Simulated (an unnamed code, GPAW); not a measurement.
# benzene-1,3-dithiol between two Cu chains: relaxation, then transmission at several levels, part 3 of 4

How well does benzene-1,3-dithiol between two Cu chains conduct once its atoms have relaxed, and how much do cheaper levels lose?

GPAW 26.7.0 and the unnamed code; unnamed-code plane waves; relaxation of the junction with the lead ends held; PAW set soft_1 (the session's first sound run).

So far, transmission at the Fermi level (one spin): step 4 (double-zeta polarised basis) 0.00983. Also open channels of the lead at the Fermi level (one spin): step 4 1.

### Step 5. Single-zeta polarised basis

Level of this step: GPAW LCAO, PAW setups; Landauer transmission from Green's functions with principal layers (ASE), zero bias (GPAW).

One radial function a shell plus polarisation makes the matrices smaller; the question is what that costs.

Input file run.py:

```python
import json
import numpy as np
from ase import Atoms
from ase.transport.calculators import TransportCalculator
from gpaw import GPAW, FermiDirac
from gpaw.lcao.tools import get_lcao_hamiltonian
from scipy.linalg import eigh

# The junction with lead layers at both ends, along the third cell vector
device = Atoms(
    ['Cu', 'Cu', 'Cu', 'Cu', 'Cu', 'Cu', 'S', 'H', 'C', 'C', 'H', 'C', 'C', 'H', 'C', 'C', 'H', 'S', 'Cu', 'Cu', 'Cu', 'Cu', 'Cu', 'Cu'],
    positions=[
        [9.10615, 4.70507, 1.15000],
        [9.10615, 4.70507, 3.45000],
        [9.10615, 4.70507, 5.75000],
        [9.10615, 4.70507, 8.05000],
        [9.73756, 5.88939, 10.03154],
        [8.15104, 4.18307, 10.21234],
        [8.47170, 5.67722, 11.83636],
        [11.16758, 4.57615, 12.52896],
        [9.24684, 5.12602, 13.36882],
        [10.56883, 4.66466, 13.43519],
        [7.46004, 5.62165, 14.48355],
        [8.48318, 5.24933, 14.53773],
        [11.10679, 4.33000, 14.68048],
        [12.13607, 3.97327, 14.73833],
        [10.35601, 4.44485, 15.84966],
        [9.02723, 4.90626, 15.79782],
        [10.79157, 4.17503, 16.81180],
        [7.95697, 5.05227, 17.19606],
        [8.90288, 5.04719, 19.10700],
        [9.58993, 6.21276, 20.97591],
        [9.10615, 4.70507, 22.62780],
        [9.10615, 4.70507, 24.92780],
        [9.10615, 4.70507, 27.22780],
        [9.10615, 4.70507, 29.52780]],
    cell=[[18.21231, 0.0, 0.0], [0.0, 9.41014, 0.0], [0.0, 0.0, 30.6778]],
    pbc=True)

# One principal layer of the lead: the first 3 atoms of the device
lead = Atoms(
    ['Cu', 'Cu', 'Cu'],
    positions=[
        [9.10615, 4.70507, 1.15000],
        [9.10615, 4.70507, 3.45000],
        [9.10615, 4.70507, 5.75000]],
    cell=[[18.21231, 0.0, 0.0], [0.0, 9.41014, 0.0], [0.0, 0.0, 6.9]],
    pbc=True)

settings = dict(mode='lcao', basis='szp(dzp)', xc='PBE', h=0.2,
                occupations=FermiDirac(0.1), maxiter=250,
                mixer=dict(beta=0.1, nmaxold=8, weight=100.0),
                convergence=dict(density=0.0001))
energies = np.arange(-2, 2 + 1e-9, 0.025)
eta = 0.0001
n1, n2 = 1, 1
# k and -k transmit alike, so half of the mesh across the current serves
mesh = [(i, j) for i in range(n1) for j in range(n2) if (i, j) <= (-i % n1, -j % n2)]
weights = np.array([1 if (i, j) == (-i % n1, -j % n2) else 2 for i, j in mesh]) / (n1 * n2)

# [... helper functions left out ...]
fermi_lead = ground_state(lead, (1, 1, 16), 'lead.txt')
fermi_device = ground_state(device, (1, 1, 3), 'device.txt')
# [... loop over the mesh left out, but for ...]
        # Shift the lead onto the potential of the device's first layer
        shift = ((H[:, 0, 0] - H0[:, 0, 0]) / S0[0, 0]).real.mean()
# [...]
kT = 8.617333e-5 * 300
bias = [0.1, 0.2, 0.5, 1.0, 1.5, 2.0]
# [... integrals and printing left out ...]
```

Run with:

```sh
> OMP_NUM_THREADS=1 OPENBLAS_NUM_THREADS=1 python run.py
```

The program printed:

```text
basis functions: device 196, principal layer 27
Fermi level: lead -4.1466 eV, device -3.8333 eV; lead shifted by -0.0284 eV
largest coupling past the next layer 4.61e-05 eV, largest misfit of the first layer 0.143 eV
  E-E_F (eV)   T (one spin)  [channel counts left out]
    -2.000    2.2114e-03
    -1.975    4.4305e-03
    -1.950    1.3922e-02
    -1.925    2.7067e-02
    -1.900    4.4931e-03
    -1.875    8.0127e-04
    -1.850    9.7425e-06
    -1.825    2.5207e-03
    -1.800    2.2875e-02
    -1.775    2.9813e-02
    -1.750    1.8139e-03
    -1.725    9.1097e-03
    -1.700    4.9813e-02
    -1.675    2.2069e-02
    -1.650    1.4717e-02
    -1.625    1.4192e-02
[...]
1.825    1.9710e-03
     1.850    1.9903e-03
     1.875    2.0117e-03
     1.900    2.0353e-03
     1.925    2.0614e-03
     1.950    2.0904e-03
     1.975    2.1225e-03
     2.000    2.1581e-03
conductance at 300 K: 0.016075 G0 a cell; thermopower 7.45 uV/K
current from the zero-bias T(E) at 0.1 V: 0.12438 uA
current from the zero-bias T(E) at 0.2 V: 0.24754 uA
current from the zero-bias T(E) at 0.5 V: 0.6307 uA
current from the zero-bias T(E) at 1.0 V: 1.0386 uA
current from the zero-bias T(E) at 1.5 V: 1.4329 uA
current from the zero-bias T(E) at 2.0 V: 2.3957 uA
```

This step gave:

* conductance: 0.01608 G₀
* largest coupling past the next principal layer: 4.61e-5 eV
* largest misfit of the first principal layer: 0.1432 eV
* shift that aligns the lead: -0.02840 eV
* basis functions of the junction: 196
* basis functions of a principal layer: 27
* transmission at the Fermi level (one spin): 0.01612

One spin. Table of transmission, zone mean by energy, zero at the Fermi level:

energy (eV), transmission, zone mean and a bar:
```
   -2.000      0.002 
   -1.900      0.004 
   -1.800      0.023 ##
   -1.700      0.050 ####
   -1.600      0.022 ##
   -1.550      0.358 ##############################
   -1.500      0.132 ###########
   -1.400      0.106 #########
   -1.300      0.037 ###
   -1.200      0.020 ##
   -1.100      0.024 ##
   -1.000      0.021 ##
   -0.900      0.035 ###
   -0.850      0.147 ############
   -0.800      0.027 ##
   -0.700      0.019 ##
   -0.600      0.009 #
   -0.500      0.005 
   -0.400      0.003 
   -0.300      0.027 ##
   -0.200      0.021 ##
   -0.100      0.018 #
    0.000      0.016 #
    0.100      0.014 #
    0.200      0.013 #
    0.300      0.011 #
    0.400      0.010 #
    0.500      0.008 #
    0.600      0.007 #
    0.700      0.007 #
    0.800      0.006 #
    0.900      0.006 #
    1.000      0.007 #
    1.100      0.016 #
    1.150      0.142 ############
    1.200      0.000 
    1.300      0.001 
    1.400      0.002 
    1.500      0.002 
    1.600      0.002 
    1.700      0.002 
    1.800      0.002 
    1.900      0.002 
    2.000      0.002
```

Not self-consistent under bias; the bias window is split evenly. The current through one cell, from the zero-bias transmission by bias:

| bias (V) | current through one cell, from the zero-bias transmission (μA) |
| --- | --- |
| 0.100 | 0.124 |
| 0.200 | 0.248 |
| 0.500 | 0.631 |
| 1.000 | 1.04 |
| 1.500 | 1.43 |
| 2.000 | 2.40 |

Table of transmission of the three most open eigenchannels by energy, zero at the Fermi level:

| energy (eV) | channel 1 | channel 2 | channel 3 |
| --- | --- | --- | --- |
| -2.000 | 0.00221 | 0 | 0 |
| -1.900 | 0.00449 | 0 | 0 |
| -1.800 | 0.0229 | 6.7e-12 | 0 |
| -1.700 | 0.0496 | 1.8e-4 | 6.0e-8 |
| -1.600 | 0.0185 | 0.00357 | 1.5e-7 |
| -1.500 | 0.129 | 0.00339 | 4.8e-6 |
| -1.400 | 0.104 | 0.00214 | 5.2e-6 |
| -1.300 | 0.0342 | 0.00247 | 4.9e-6 |
| -1.200 | 0.0158 | 0.00458 | 9.5e-6 |
| -1.100 | 0.0165 | 0.00733 | 4.3e-6 |
| -1.000 | 0.0206 | 8.6e-4 | 7.3e-8 |
| -0.900 | 0.0293 | 0.00622 | 8.9e-7 |
| -0.800 | 0.0218 | 0.00537 | 9.6e-7 |
| -0.700 | 0.0190 | 3.2e-4 | 2.1e-7 |
| -0.600 | 0.00922 | 3.7e-5 | 5.3e-8 |
| -0.500 | 0.00543 | 6.3e-5 | 1.0e-8 |
| -0.400 | 0.00260 | 5.3e-4 | 3.3e-9 |
| -0.300 | 0.0263 | 2.8e-4 | 1.9e-9 |
| -0.200 | 0.0209 | 6.2e-5 | 5.3e-10 |
| -0.100 | 0.0176 | 0 | 0 |
| 0.000 | 0.0161 | 0 | 0 |
| 0.100 | 0.0143 | 0 | 0 |
| 0.200 | 0.0125 | 0 | 0 |
| 0.300 | 0.0109 | 0 | 0 |
| 0.400 | 0.00952 | 0 | 0 |
| 0.500 | 0.00836 | 0 | 0 |
| 0.600 | 0.00744 | 0 | 0 |
| 0.700 | 0.00673 | 0 | 0 |
| 0.800 | 0.00630 | 0 | 0 |
| 0.900 | 0.00623 | 0 | 0 |
| 1.000 | 0.00709 | 0 | 0 |
| 1.100 | 0.0162 | 0 | 0 |
| 1.200 | 1.3e-5 | 0 | 0 |
| 1.300 | 0.00111 | 0 | 0 |
| 1.400 | 0.00158 | 0 | 0 |
| 1.500 | 0.00176 | 0 | 0 |
| 1.600 | 0.00184 | 0 | 0 |
| 1.700 | 0.00189 | 0 | 0 |
| 1.800 | 0.00195 | 0 | 0 |
| 1.900 | 0.00204 | 0 | 0 |
| 2.000 | 0.00216 | 0 | 0 |

The conductance, 0.0161 G₀, lies 66 % above that of the dzp run.

### Step 6. GPAW, sz: basis = "sz(dzp)"

One function for each valence shell of the setup, as for a first survey of a large system.

Changes to run.py since step 5:

```diff
@@ -49,3 +49,3 @@
 
-settings = dict(mode='lcao', basis='szp(dzp)', xc='PBE', h=0.2,
+settings = dict(mode='lcao', basis='sz(dzp)', xc='PBE', h=0.2,
                 occupations=FermiDirac(0.1), maxiter=250,
```

The program printed:

```text
basis functions: device 108, principal layer 18
Fermi level: lead -3.9534 eV, device -3.7430 eV; lead shifted by -0.0201 eV
largest coupling past the next layer 4.64e-05 eV, largest misfit of the first layer 0.136 eV
  E-E_F (eV)   T (one spin)  channels
    -2.000    3.0275e-03    1.0000
    -1.975    2.5979e-04    1.0000
    -1.950    2.2504e-05    1.0000
[...]
1.975    3.4418e-03    1.0000
     2.000    3.4794e-03    1.0000
conductance at 300 K: 0.016573 G0 a cell; thermopower 5.675 uV/K
current from the zero-bias T(E) at 0.1 V: 0.12814 uA
current from the zero-bias T(E) at 0.2 V: 0.25463 uA
current from the zero-bias T(E) at 0.5 V: 0.6723 uA
current from the zero-bias T(E) at 1.0 V: 1.3905 uA
current from the zero-bias T(E) at 1.5 V: 1.7332 uA
current from the zero-bias T(E) at 2.0 V: 2.1341 uA
```

Numbers from this step:

* conductance: 0.01657 G₀
* largest coupling past the next principal layer: 4.64e-5 eV
* largest misfit of the first principal layer: 0.1358 eV
* shift that aligns the lead: -0.02010 eV
* basis functions of the junction: 108
* basis functions of a principal layer: 18
* transmission at the Fermi level (one spin): 0.01665

The conductance, 0.0166 G₀, lies 71 % above that of the dzp run.

### Step 7. LDA in the dzp basis: xc = "LDA"

Back in the dzp basis, the functional changes from PBE to LDA, to set the spread between functionals beside that between bases.

Changes to run.py since step 6:

```diff
@@ -49,3 +49,3 @@
 
-settings = dict(mode='lcao', basis='sz(dzp)', xc='PBE', h=0.2,
+settings = dict(mode='lcao', basis='dzp', xc='LDA', h=0.2,
                 occupations=FermiDirac(0.1), maxiter=250,
```

The program printed:

```text
basis functions: device 304, principal layer 45
Fermi level: lead -4.4663 eV, device -4.0064 eV; lead shifted by -0.0359 eV
largest coupling past the next layer 3.59e-05 eV, largest misfit of the first layer 0.118 eV
  E-E_F (eV)   T (one spin)  [channel counts left out]
    -2.000    7.1985e-04
    -1.975    7.0246e-05
    -1.950    8.4115e-04
[...]
1.975    8.1714e-04
     2.000    7.9259e-04
conductance at 300 K: 0.0090816 G0 a cell; thermopower -3.941 uV/K
current from the zero-bias T(E) at 0.1 V: 0.069889 uA
current from the zero-bias T(E) at 0.2 V: 0.13682 uA
current from the zero-bias T(E) at 0.5 V: 0.3168 uA
current from the zero-bias T(E) at 1.0 V: 0.7254 uA
current from the zero-bias T(E) at 1.5 V: 1.1628 uA
current from the zero-bias T(E) at 2.0 V: 3.213 uA
```

Numbers from this step:

| Property | Result |
| --- | --- |
| conductance | 0.009082 G₀ |
| largest coupling past the next principal layer | 3.59e-5 eV |
| largest misfit of the first principal layer | 0.1181 eV |
| shift that aligns the lead | -0.03595 eV |
| basis functions of the junction | 304 |
| basis functions of a principal layer | 45 |
| transmission at the Fermi level (one spin) | 0.009243 |

The conductance, 0.00908 G₀, lies 6.3 % below that of the dzp run.

### Step 8. Without the relaxation: geometry = "as built"

The dzp basis with PBE on the structure as first built shows what the relaxation was worth.

Changes to run.py since step 7:

```diff
@@ -16,18 +16,18 @@
         [9.10615, 4.70507, 8.05000],
-        [9.73756, 5.88939, 10.03154],
-        [8.15104, 4.18307, 10.21234],
-        [8.47170, 5.67722, 11.83636],
-        [11.16758, 4.57615, 12.52896],
-        [9.24684, 5.12602, 13.36882],
-        [10.56883, 4.66466, 13.43519],
-        [7.46004, 5.62165, 14.48355],
-        [8.48318, 5.24933, 14.53773],
-        [11.10679, 4.33000, 14.68048],
-        [12.13607, 3.97327, 14.73833],
-        [10.35601, 4.44485, 15.84966],
-        [9.02723, 4.90626, 15.79782],
-        [10.79157, 4.17503, 16.81180],
-        [7.95697, 5.05227, 17.19606],
-        [8.90288, 5.04719, 19.10700],
-        [9.58993, 6.21276, 20.97591],
+        [9.10615, 4.70507, 10.35000],
+        [9.10615, 4.70507, 12.65000],
+        [10.90548, 6.15178, 12.57557],
+        [13.73279, 6.15138, 13.19543],
+        [11.78019, 6.13864, 14.12582],
+        [13.17732, 6.14522, 14.13073],
+        [9.99661, 6.16014, 15.33889],
+        [11.08340, 6.14274, 15.33889],
+        [13.87517, 6.14761, 15.33891],
+        [14.96231, 6.15501, 15.33892],
+        [13.17731, 6.14525, 16.54708],
+        [11.78017, 6.13867, 16.55197],
+        [13.73276, 6.15143, 17.48239],
+        [10.90544, 6.15183, 18.10221],
+        [9.10615, 4.70507, 18.02780],
+        [9.10615, 4.70507, 20.32780],
         [9.10615, 4.70507, 22.62780],
@@ -49,3 +49,3 @@
 
-settings = dict(mode='lcao', basis='dzp', xc='LDA', h=0.2,
+settings = dict(mode='lcao', basis='dzp', xc='PBE', h=0.2,
                 occupations=FermiDirac(0.1), maxiter=250,
```

The program printed:

```text
basis functions: device 304, principal layer 45
Fermi level: lead -4.0978 eV, device -3.8620 eV; lead shifted by 0.0030 eV
largest coupling past the next layer 4.59e-05 eV, largest misfit of the first layer 0.014 eV
  E-E_F (eV)   T (one spin)  [channel counts left out]
    -2.000    5.6321e-02
    -1.975    5.5721e-02
    -1.950    1.1059e-01
[...]
1.975    1.1224e-01
     2.000    1.1147e-01
conductance at 300 K: 0.022476 G0 a cell; thermopower 24.37 uV/K
current from the zero-bias T(E) at 0.1 V: 0.1769 uA
current from the zero-bias T(E) at 0.2 V: 0.3722 uA
current from the zero-bias T(E) at 0.5 V: 1.4984 uA
current from the zero-bias T(E) at 1.0 V: 14.449 uA
current from the zero-bias T(E) at 1.5 V: 26.165 uA
current from the zero-bias T(E) at 2.0 V: 29.166 uA
```

This step gave:

```
conductance                                    : 0.02248 G₀
largest coupling past the next principal layer : 4.59e-5 eV
largest misfit of the first principal layer    : 0.01353 eV
shift that aligns the lead                     : 0.002955 eV
transmission at the Fermi level (one spin)     : 0.02159
```

One spin. Table of transmission, zone mean by energy, zero at the Fermi level:

| energy (eV) | transmission, zone mean |
| --- | --- |
| -2.000 | 0.0563 |
| -1.925 | 0.707 |
| -1.825 | 0.947 |
| -1.800 | 0.0163 |
| -1.600 | 2.8e-4 |
| -1.500 | 0.982 |
| -1.400 | 0.0653 |
| -1.200 | 0.00933 |
| -1.000 | 0.00640 |
| -0.800 | 0.0319 |
| -0.600 | 0.712 |
| -0.550 | 0.996 |
| -0.425 | 0.997 |
| -0.400 | 0.939 |
| -0.200 | 0.0744 |
| 0.000 | 0.0216 |
| 0.200 | 0.0187 |
| 0.400 | 0.0314 |
| 0.600 | 0.0659 |
| 0.800 | 0.115 |
| 1.000 | 0.146 |
| 1.200 | 0.151 |
| 1.400 | 0.142 |
| 1.600 | 0.130 |
| 1.800 | 0.119 |
| 2.000 | 0.111 |

The conductance, 0.0225 G₀, lies 132 % above that of the dzp run.

### Step 9. The ladder

The runs compared:

| no. | run | conductance (G₀) |
| --- | --- | --- |
| 1 | dzp | 0.009695 |
| 2 | szp | 0.01608 |
| 3 | sz | 0.01657 |
| 4 | dzp LDA | 0.009082 |
| 5 | asbuilt | 0.02248 |

### Step 10. Comparison

The curves are compared point by point over the common energies.

This step: comparison of transmission over codes, levels and geometry; PAW set soft_1 (GPAW 26.7.0).

Ladder, by row:

| step | code | T at the Fermi level (sum over the listed spins) | conductance (G0) | r.m.s. T(E) from the first |
| --- | --- | --- | --- | --- |
| dzp | GPAW | 0.009833 | 0.009695 | 0 |
| szp | GPAW | 0.01612 | 0.01608 | 0.05072 |
| sz | GPAW | 0.01665 | 0.01657 | 0.06285 |
| dzp-LDA | GPAW | 0.009243 | 0.009082 | 0.04193 |
| asbuilt | GPAW | 0.02159 | 0.02248 | 0.2881 |

Transmission, zone mean, sum over the listed spins against energy, zero at the Fermi level:

| energy (eV) | dzp | szp | sz | dzp-LDA | asbuilt |
| --- | --- | --- | --- | --- | --- |
| -2.000 | 0.00936 | 0.00221 | 0.00303 | 7.2e-4 | 0.0563 |
| -1.900 | 0.00723 | 0.00449 | 0.152 | 0.00873 | 0.611 |
| -1.875 | 0.0589 | 8.0e-4 | 0.00378 | 0.0825 | 0.0712 |
| -1.800 | 4.8e-4 | 0.0229 | 0.00218 | 3.0e-4 | 0.0163 |
| -1.650 | 0.302 | 0.0147 | 0.0193 | 0.791 | 1.8e-4 |
| -1.600 | 0.162 | 0.0221 | 0.136 | 0.134 | 2.8e-4 |
| -1.550 | 0.270 | 0.358 | 0.0521 | 0.304 | 0.0883 |
| -1.400 | 0.101 | 0.106 | 0.0585 | 0.0862 | 0.0653 |
| -1.225 | 0.154 | 0.0189 | 0.0318 | 0.0256 | 0.0105 |
| -1.200 | 0.0520 | 0.0204 | 0.104 | 0.0429 | 0.00933 |
| -1.000 | 0.0851 | 0.0214 | 0.00207 | 0.0728 | 0.00640 |
| -0.900 | 0.268 | 0.0355 | 0.00445 | 0.210 | 0.00887 |
| -0.850 | 0.0944 | 0.147 | 0.0230 | 0.0866 | 0.0136 |
| -0.800 | 0.0358 | 0.0271 | 0.0252 | 0.0360 | 0.0319 |
| -0.600 | 0.0148 | 0.00926 | 0.00525 | 0.0145 | 0.712 |
| -0.400 | 0.0136 | 0.00313 | 0.0120 | 0.0140 | 0.939 |
| -0.200 | 0.00425 | 0.0209 | 0.0211 | 0.00243 | 0.0744 |
| 0.000 | 0.00983 | 0.0161 | 0.0167 | 0.00924 | 0.0216 |
| 0.200 | 0.00860 | 0.0125 | 0.0134 | 0.00834 | 0.0187 |
| 0.400 | 0.00676 | 0.00952 | 0.0107 | 0.00662 | 0.0314 |
| 0.600 | 0.00526 | 0.00744 | 0.00884 | 0.00519 | 0.0659 |
| 0.800 | 0.00436 | 0.00630 | 0.00784 | 0.00428 | 0.115 |
| 1.000 | 0.00612 | 0.00709 | 0.00885 | 0.00508 | 0.146 |
| 1.150 | 7.8e-4 | 0.142 | 0.160 | 5.0e-4 | 0.152 |
| 1.200 | 0.00113 | 1.3e-5 | 3.2e-5 | 0.00104 | 0.151 |
| 1.400 | 0.00127 | 0.00158 | 0.00263 | 0.00133 | 0.142 |
| 1.600 | 0.00108 | 0.00184 | 0.00303 | 0.00117 | 0.130 |
| 1.800 | 8.7e-4 | 0.00195 | 0.00322 | 9.8e-4 | 0.119 |
| 2.000 | 6.4e-4 | 0.00216 | 0.00348 | 7.9e-4 | 0.111 |

[end of part 3 of 4]

[Logs are printed without paths, hosts, clocks, repeated set-up lines and the standing remarks that a program may print on its own settings, such as how far it seeks lower states.]

[Hosts, paths, dates, database ids (printed as entryN), source tags and the programs' standing remarks are cut or masked in the printed files.]
